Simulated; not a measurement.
# Screened interactions in NaNiO2 (R-3m)

How strongly is the local Coulomb interaction screened in NaNiO2 (R-3m)?

Calculated with an electronic-structure code; non-magnetic LDA, then constrained RPA, plane waves, PAW.

## Step 1: Set-up

It takes space group R-3m (No. 166, trigonal). The conventional cell has a = 2.945 Å, b = 2.945 Å, c = 15.519 Å, α = 90.00°, β = 90.00°, γ = 120.00°. Nearest to Na lie 6 O at 2.33 Å. Ni has 6 O at 1.97 Å nearest. O has 3 Ni at 1.97 Å and 3 Na at 2.33 Å nearest. Farther neighbours and most contacts between anions are not listed.

The cell and positions are those that the Materials Project relaxed with its own functionals (PBE, PBE+U or r2SCAN), kept fixed. The program's search for lower electronic states was switched off, so nothing shows that the state found is the lowest. The default PAW set here is soft_2. Its files were made with PBE.

## Step 2: LDA bands and orbital weights

This step: DFT, LDA, plane waves, PAW.

input.yaml

```yaml
crystal:
  lattice:
    - [-2.29235892, -4.37491838, 2.29235892]
    - [-2.29235892, -2.29235892, 4.37491838]
    - [-4.37491838, -2.29235892, 2.29235892]
  atoms:
    - { symbol: Na, position: [0.5, 0.5, 0.5] }
    - { symbol: Ni, position: [0.0, 0.0, 0.0] }
    - { symbol: O, position: [0.26896567, 0.26896567, 0.26896567] }
    - { symbol: O, position: [0.73103433, 0.73103433, 0.73103433] }
kpoints:
  mp_grid: { grid: [8, 8, 8] }
  band_path:
    path:
      - [[0.0, 0.0, 0.0], [0.5, 0.5, 0.5], [0.8153242, 0.1846758, 0.5]]
      - [[0.5, -0.1846758, 0.1846758], [0.5, 0.0, 0.0], [0.0, 0.0, 0.0], [0.3423379, -0.3423379, 0.0]]
      - [[0.6576621, 0.0, 0.3423379], [0.5, 0.0, 0.5], [0.0, 0.0, 0.0]]
    npoints: 10
hamiltonian:
  xc: lda
scf:
  occupations: { method: gaussian, width: 0.08 }
  n_extra_bands: 19
  max_iter: 150
  lower_state_search: "off"
output:
  eigenvalues: true
  fatbands: true
  write_density: true
  write_potential: true
  elf: true
  volumetric_format: npy
```

Launch:

```console
dft run input.yaml --threads 8 --pin off --max-ram 14745MiB --backend cpu --events-out ev --progress --plain --runs-dir out
```

Numbers of over 12 decimals in the logs are rounded to 6 here.

The program printed:

```text
basis.fft_grid_basis auto: the FFT boxes are laid along the combinations [[1, -1, 0], [0, 1, 0], [0, -1, 1]] of the cell's own vectors, 2.945, 5.445 and 2.945 Å long. The dense box has 20×40×20 points. Along the cell's own vectors, as sized, it would have 40×40×40, 4.00 times as many. Of the 12 symmetry operations that the crystal satisfies within crystal.symmetry.tolerance (time reversal apart; of a slab, those that [...]
scf.n_extra_bands = 19 over 20 filled bands (N_el = 39.0): the run solves 39 bands
Engine: dft, aarch64-unknown-linux-gnu
Pseudopotentials: kind: paw
Pseudopotential: Na, paw, valence charge 9, recommended cutoff 420 eV (normal), Na.paw
Pseudopotential: Ni, paw, valence charge 18, recommended cutoff 420 eV (normal), Ni.paw
Pseudopotential: O, paw, valence charge 6, recommended cutoff 420 eV (normal), O.paw
Functional definition: SPW92
  exchange = slater_x
  correlation = pw_c
Crystal: 4 atoms, lattice volume = 38.858 Å³
Basis set: ecut = 420 eV, 755 PW (Γ), FFT grids on a1−a2, a2, −a2+a3
Bands: 39, of which v1, the nominal top of the filled ones, is band 20 counted from 1 (19 counted from 0)
Symmetry: 12 space group operations
Space group: R-3m (ITA 166), of the structure as read, at distance tolerance 3.4e-5 Å
k-points: 65 of 512
Non-local potential: Na, projectors of the file, l = 0: 3, l = 1: 2, l = 2: 1
Non-local potential: Ni, projectors of the file, l = 0: 3, l = 1: 2, l = 2: 3, l = 3: 1
Non-local potential: O, projectors of the file, l = 0: 2, l = 1: 2, l = 2: 1
PAW form: soft (Blöchl's): semilocal exchange-correlation on the pseudo side does not see the compensation charge
PAW frozen core: Na, regenerated for the run's functional, and the local potential with it (the file was generated under x = pbe(κ = 0.804, μ = 0.219515), c = pbe(β = 0.066725))
PAW frozen core: Ni, regenerated for the run's functional, and the local potential with it (the file was generated under x = pbe(κ = 0.804, μ = 0.219515), c = pbe(β = 0.066725))
PAW frozen core: O, regenerated for the run's functional, and the local potential with it (the file was generated under x = pbe(κ = 0.804, μ = 0.219515), c = pbe(β = 0.066725))
PAW one-centre angular grid: Na, 110 points (default); XC on 64 Gauss nodes
PAW one-centre angular grid: Ni, 590 points (default); XC on 64 Gauss nodes
PAW one-centre angular grid: O, 110 points (default); XC on 64 Gauss nodes
Initial density: superposition of atomic densities (neutral atoms: chi_scale 0, normalization atom), corrected by the library's trained network
Initial wavefunctions: pseudopotential atomic-orbital guess
Functional: x = slater, c = lda
SCF iter   1: F=—  HF=-8350.076731 eV  |F-HF|=—  |Δ(HF+E_count)|=         —  Δρ=2.36e-2  dr2=1.52e-1  ethr=1.77e-3  ⟨swp⟩=5.4  Hψ=10725  notcnv=0  defer=405
preconditioner: auto → LDOS  [metal: Δε(μ)=0.037 eV  Ē_g=27.353 eV  σ=0.080 eV  W_gap=0.25  n_scr=16 (ndim 8)  ℏωp=32.1 eV  f_vac=0.063  D(μ)=5.63/eV (n_scr^D=98)  β→1.0]
SCF iter   2: F=—  HF=-8350.063019 eV  |F-HF|=—  |Δ(HF+E_count)|=   1.37e-2  Δρ=2.02e-2  dr2=7.77e-2  ethr=3.91e-4  ⟨swp⟩=2.0  Hψ=4427  notcnv=0  defer=845
SCF iter   3: F=—  HF=-8350.033587 eV  |F-HF|=—  |Δ(HF+E_count)|=   2.94e-2  Δρ=6.60e-3  dr2=1.45e-2  ethr=1.99e-4  ⟨swp⟩=2.2  Hψ=3076  notcnv=0  defer=845
SCF iter   4: F=—  HF=-8350.031098 eV  |F-HF|=—  |Δ(HF+E_count)|=   2.49e-3  Δρ=5.48e-3  dr2=8.18e-3  ethr=3.71e-5  ⟨swp⟩=2.1  Hψ=2391  notcnv=0  defer=845
SCF iter   5: F=—  HF=-8350.030119 eV  |F-HF|=—  |Δ(HF+E_count)|=   9.79e-4  Δρ=3.06e-3  dr2=2.60e-3  ethr=2.10e-5  ⟨swp⟩=1.0  Hψ=1690  notcnv=0  defer=845
SCF iter   6: F=—  HF=-8350.030035 eV  |F-HF|=—  |Δ(HF+E_count)|=   8.35e-5  Δρ=2.44e-3  dr2=1.73e-3  ethr=6.67e-6  ⟨swp⟩=1.0  Hψ=1690  notcnv=0  defer=845
SCF iter   7: F=—  HF=-8350.029833 eV  |F-HF|=—  |Δ(HF+E_count)|=   2.02e-4  Δρ=8.72e-4  dr2=2.46e-4  ethr=4.44e-6  ⟨swp⟩=1.0  Hψ=1690  notcnv=0  defer=845
SCF iter   8: F=—  HF=-8350.029804 eV  |F-HF|=—  |Δ(HF+E_count)|=   2.93e-5  Δρ=1.41e-4  dr2=2.84e-6  ethr=6.32e-7  ⟨swp⟩=1.4  Hψ=1713  notcnv=0  defer=845
SCF iter   9: F=—  HF=-8350.029807 eV  |F-HF|=—  |Δ(HF+E_count)|=   3.86e-6  Δρ=4.21e-5  dr2=4.98e-7  ethr=7.27e-9  ⟨swp⟩=2.2  Hψ=2688  notcnv=0  defer=845
SCF iter  10: F=-8350.029807 eV  HF=-8350.029807 eV  |F-HF|=1.52e-8  |Δ(HF+E_count)|=   2.03e-8  Δρ=7.82e-6  dr2=1.63e-8  ethr=2.56e-10  ⟨swp⟩=7.6  Hψ=11362  notcnv=0
SCF 1 converged in 10 iterations: F = -8350.029807 eV  dr2 = 1.63e-8
  greatest PAW one-centre occupation: 1.001 electrons in one spin orbital (limit 2), on the Ni atom at site 1 (counted from 0), in its partial waves of l = 1
NSCF: frozen V_eff on 73 k-points
SCF converged after 10 iterations
Free energy (F): -8350.029807 eV
Harris-Foulkes:  -8350.029807 eV  (|F-HF|=1.52e-8)
Internal energy: -8350.010690 eV  (E = F + TS)
E sigma→0 (E₀):  -8350.020249 eV
Entropy (-TS):   -0.019117 eV (-4.779 meV/atom)
Fermi energy:    10.181547 eV
--- Per-component energies (eV) ---
  E_band       = -579.440970
  E_kinetic    = 746.287161
  E_local      = -6222.122916  (includes V_loc(G=0)·N_el)
  E_nonlocal   = 853.536785
  E_hartree    = 2508.674846
  E_xc         = -267.267253
  E_vxc        = -344.985853  (∫ρ·V_xc dr)
  E_paw        = -2096.546732  (= ΣΔE_a)
  E_vpaw       = -629.503634  (= ΣTr[D̂ρ^β])
  E_aug_tail   = 0.005500  (compensation charges beyond the density's cutoff)
  E_ewald      = -3873.346935
  E_core_change = 0.768853  (= ΣΔE_core)
  E_smearing   = -0.019117  (= −TS)
  E_closure    = -0.000000  (closes the sum)
  Σ components = -8350.029807   (vs F -8350.029807, Δ=0.00e0)
--- Band table (eV; the first three rows and the last of 65) ---
  k-point 0: bands = [... 16 lower, 7.8000, 7.8000, 8.7118, 10.8365, 10.8365, 13.2823, 17.2521, 19.3162, ... 15 higher]
  k-point 1: bands = [... 16 lower, 8.1169, 8.3263, 8.8056, 10.4374, 10.7452, 13.9848, 17.8513, 19.5474, ... 15 higher]
  k-point 2: bands = [... 16 lower, 8.1495, 8.5500, 8.8338, 9.9411, 10.6383, 15.4679, 18.7349, 20.1651, ... 15 higher]
  k-point 64: bands = [... 16 lower, 7.8026, 7.8026, 8.8364, 10.8848, 10.8848, 15.2051, 15.9990, 18.8634, ... 15 higher]
```

Elapsed: 1.5 s, on 8 threads of Arm Neoverse V2, shared host; peak memory 0.37 GiB.

Electronic bands along the path, in eV, zero at the Fermi level:

```
     point  band 16  band 17  band 18  band 19  band 20  band 21  band 22  band 23
         Γ    -2.50    -2.38    -2.38    -1.47     0.65     0.65     3.10     7.07
   halfway    -2.54    -2.38    -2.38    -1.38     0.68     0.68     3.83     6.73
         T    -2.57    -2.38    -2.38    -1.35     0.70     0.70     5.02     5.82
   halfway    -2.86    -2.02    -1.56    -1.37    -0.28     0.29     6.07     8.15
        H2    -4.14    -2.18    -1.56    -1.48     0.01     0.08     8.18     8.74
jump to H0    -4.14    -2.18    -1.56    -1.48     0.01     0.08     8.18     8.74
   halfway    -3.99    -2.12    -1.74    -1.47     0.07     0.14     8.21     8.63
         L    -3.77    -2.24    -1.94    -1.64     0.07     0.54     8.00     8.34
   halfway    -2.70    -2.03    -1.63    -1.35    -0.24     0.46     5.29     8.55
         Γ    -2.50    -2.38    -2.38    -1.47     0.65     0.65     3.10     7.07
   halfway    -2.87    -1.98    -1.52    -1.39     0.03     0.07     5.76     9.05
        S0    -4.21    -2.18    -1.53    -1.50     0.01     0.07     8.29     8.67
jump to S2    -4.21    -2.18    -1.53    -1.50     0.01     0.07     8.29     8.67
   halfway    -3.63    -2.16    -1.80    -1.55     0.17     0.26     7.26     8.72
         F    -3.45    -2.33    -1.94    -1.66     0.22     0.55     6.66     8.52
   halfway    -2.75    -2.07    -1.64    -1.41    -0.05     0.48     5.15     8.61
         Γ    -2.50    -2.38    -2.38    -1.47     0.65     0.65     3.10     7.07
```

Of the projections kept (Ni 3d, O 2p), the largest for each band there; the rest of the weight can lie on other orbitals:

```
point    band 16     band 17     band 18     band 19     band 20     band 21    band 22    band 23
    Γ  O 2p 0.99  Ni 3d 1.00  Ni 3d 1.00  Ni 3d 0.78   O 2p 0.52   O 2p 0.52  O 2p 0.01  O 2p 0.01
    T  O 2p 0.99  Ni 3d 1.00  Ni 3d 1.00  Ni 3d 0.72   O 2p 0.53   O 2p 0.53  O 2p 0.24  O 2p 0.09
   H2  O 2p 0.84  Ni 3d 0.97  Ni 3d 0.82  Ni 3d 0.79  Ni 3d 0.56  Ni 3d 0.55  O 2p 0.02  O 2p 0.03
   H0  O 2p 0.84  Ni 3d 0.97  Ni 3d 0.82  Ni 3d 0.79  Ni 3d 0.56  Ni 3d 0.55  O 2p 0.02  O 2p 0.03
    L  O 2p 0.95  Ni 3d 0.92  Ni 3d 1.00  Ni 3d 0.86  Ni 3d 0.56   O 2p 0.51  O 2p 0.07  O 2p 0.03
    Γ  O 2p 0.99  Ni 3d 1.00  Ni 3d 1.00  Ni 3d 0.78   O 2p 0.52   O 2p 0.52  O 2p 0.01  O 2p 0.01
```

ELF in the ac plane of the conventional cell at fractional y = 0.333, with atoms of Na and Ni and O within 0.2 Å of it. It is the smooth field of the valence electrons, not physical close to the nuclei.

Values, 24 rows by 14 columns, each cell a mean:
```
0.20 0.24 0.25 0.24 0.21 0.16 0.12 0.09 0.09 0.09 0.09 0.09 0.11 0.14
0.43 0.54 0.58 0.57 0.47 0.33 0.19 0.08 0.04 0.03 0.03 0.06 0.14 0.26
0.24 0.36 0.43 0.40 0.28 0.15 0.09 0.12 0.18 0.21 0.20 0.15 0.11 0.12
0.06 0.05 0.07 0.06 0.04 0.13 0.37 0.53 0.49 0.41 0.44 0.52 0.46 0.25
0.06 0.09 0.12 0.11 0.07 0.11 0.27 0.45 0.48 0.45 0.47 0.48 0.38 0.17
0.32 0.46 0.52 0.50 0.38 0.24 0.12 0.07 0.08 0.09 0.09 0.07 0.07 0.15
0.39 0.49 0.53 0.52 0.44 0.32 0.19 0.09 0.05 0.03 0.04 0.06 0.13 0.24
0.15 0.18 0.19 0.19 0.17 0.14 0.12 0.13 0.16 0.18 0.18 0.15 0.12 0.12
0.19 0.16 0.16 0.15 0.16 0.26 0.44 0.62 0.67 0.67 0.67 0.64 0.53 0.36
0.37 0.17 0.10 0.12 0.28 0.54 0.74 0.77 0.64 0.51 0.58 0.74 0.78 0.67
0.18 0.07 0.04 0.05 0.14 0.31 0.53 0.71 0.78 0.80 0.80 0.75 0.63 0.43
0.06 0.11 0.16 0.15 0.09 0.06 0.08 0.18 0.27 0.32 0.30 0.21 0.11 0.05
0.05 0.08 0.10 0.09 0.07 0.05 0.03 0.03 0.03 0.03 0.03 0.03 0.03 0.03
0.31 0.37 0.40 0.39 0.34 0.25 0.16 0.10 0.08 0.08 0.09 0.10 0.14 0.21
0.40 0.51 0.56 0.54 0.44 0.29 0.18 0.16 0.20 0.23 0.22 0.18 0.17 0.24
0.16 0.19 0.21 0.20 0.16 0.16 0.21 0.33 0.46 0.55 0.51 0.38 0.27 0.19
0.20 0.26 0.30 0.29 0.23 0.19 0.20 0.28 0.38 0.46 0.43 0.32 0.22 0.17
0.43 0.55 0.60 0.58 0.48 0.34 0.21 0.15 0.16 0.18 0.17 0.14 0.16 0.25
0.21 0.25 0.26 0.26 0.23 0.18 0.13 0.08 0.07 0.06 0.06 0.07 0.09 0.14
0.07 0.11 0.13 0.12 0.07 0.04 0.02 0.03 0.04 0.05 0.05 0.03 0.02 0.03
0.07 0.09 0.11 0.10 0.06 0.07 0.15 0.31 0.43 0.49 0.47 0.36 0.23 0.11
0.27 0.11 0.05 0.07 0.19 0.41 0.64 0.78 0.79 0.78 0.78 0.78 0.71 0.54
0.33 0.16 0.11 0.13 0.26 0.50 0.72 0.76 0.64 0.52 0.58 0.73 0.76 0.63
0.15 0.15 0.17 0.17 0.15 0.20 0.31 0.48 0.57 0.60 0.59 0.52 0.39 0.24
```
Columns run along a (2.9 Å), rows up along c (15.5 Å), edges of the conventional cell, whose origin can differ from the input's. Atoms in or near the plane, at fractional coordinates: Na at (0.67, 0.83), Ni at (0.67, 0.33), O at (0.67, 0.60), O at (0.67, 0.06).

Electrostatic potential energy in the ac plane of the conventional cell at fractional y = 0.333, with atoms of Na and Ni and O within 0.2 Å of it. With pseudopotentials it is smooth inside the atoms' cores, unlike the true potential.

Ten even steps from '_' (-45 eV) to '@' (13 eV), each cell a mean:
```
%%%%%%%%%%@@@@@@@@@@@@@@@@@@
@@@@@@@@@@@@@@@@@@@@@@@@@@@@
@@@@@@@@@@@@@@@@%%%%%%%%@@@@
@@@@@@@@@@%%##--..____::**%%
@@@@@@@@@@@@%%++--::::==##%%
@@@@@@@@@@@@@@@@@@@@@@@@@@@@
@@@@@@@@@@@@@@@@@@@@@@@@@@@@
%%%%####%%@@@@@@@@@@@@@@@@@@
@@%%%%%%%%@@@@##**++++##%%@@
@@@@@@@@@@@@##--..____::++@@
@@@@@@@@@@@@@@%%######%%@@@@
@@%%%%%%@@@@@@@@@@@@@@@@@@@@
@@@@@@@@@@@@@@@@@@@@@@@@@@@@
@@@@@@@@@@@@@@@@@@@@@@@@@@@@
@@@@@@@@@@@@@@%%##****##%%@@
@@@@@@@@@@##==..________::**
@@@@@@@@@@%%++::..____..==##
@@@@@@@@@@@@@@@@%%%%%%%%@@@@
@@@@@@@@@@@@@@@@@@@@@@@@@@@@
@@@@%%%%@@@@@@@@@@@@@@@@@@@@
@@@@@@@@@@@@@@@@@@@@@@@@@@@@
@@@@@@@@@@@@@@##++==++**%%@@
@@@@@@@@@@@@##--..____--**@@
%%%%####%%@@@@%%%%####%%@@@@
```
Columns run along a (2.9 Å; values clipped at the 3rd and 97th percentile), rows up along c (15.5 Å), edges of the conventional cell, whose origin can differ from the input's. Atoms in or near the plane, at fractional coordinates: Na at (0.67, 0.83), Ni at (0.67, 0.33), O at (0.67, 0.60), O at (0.67, 0.06).

[end of part 1 of 2]

[Paths, hosts, dates, memory and timing lines, banners, echoed tables and standing remarks are left out of the program output.]

[Logs are printed without paths, hosts, clocks, repeated set-up lines and the standing remarks that a program may print on its own settings, such as how far it seeks lower states.]

[Runs of the session that timed out or met a known fault of the program may be left out.]

[Hosts, paths, dates, database ids (printed as entryN), source tags and the programs' standing remarks are cut or masked in the printed files.]
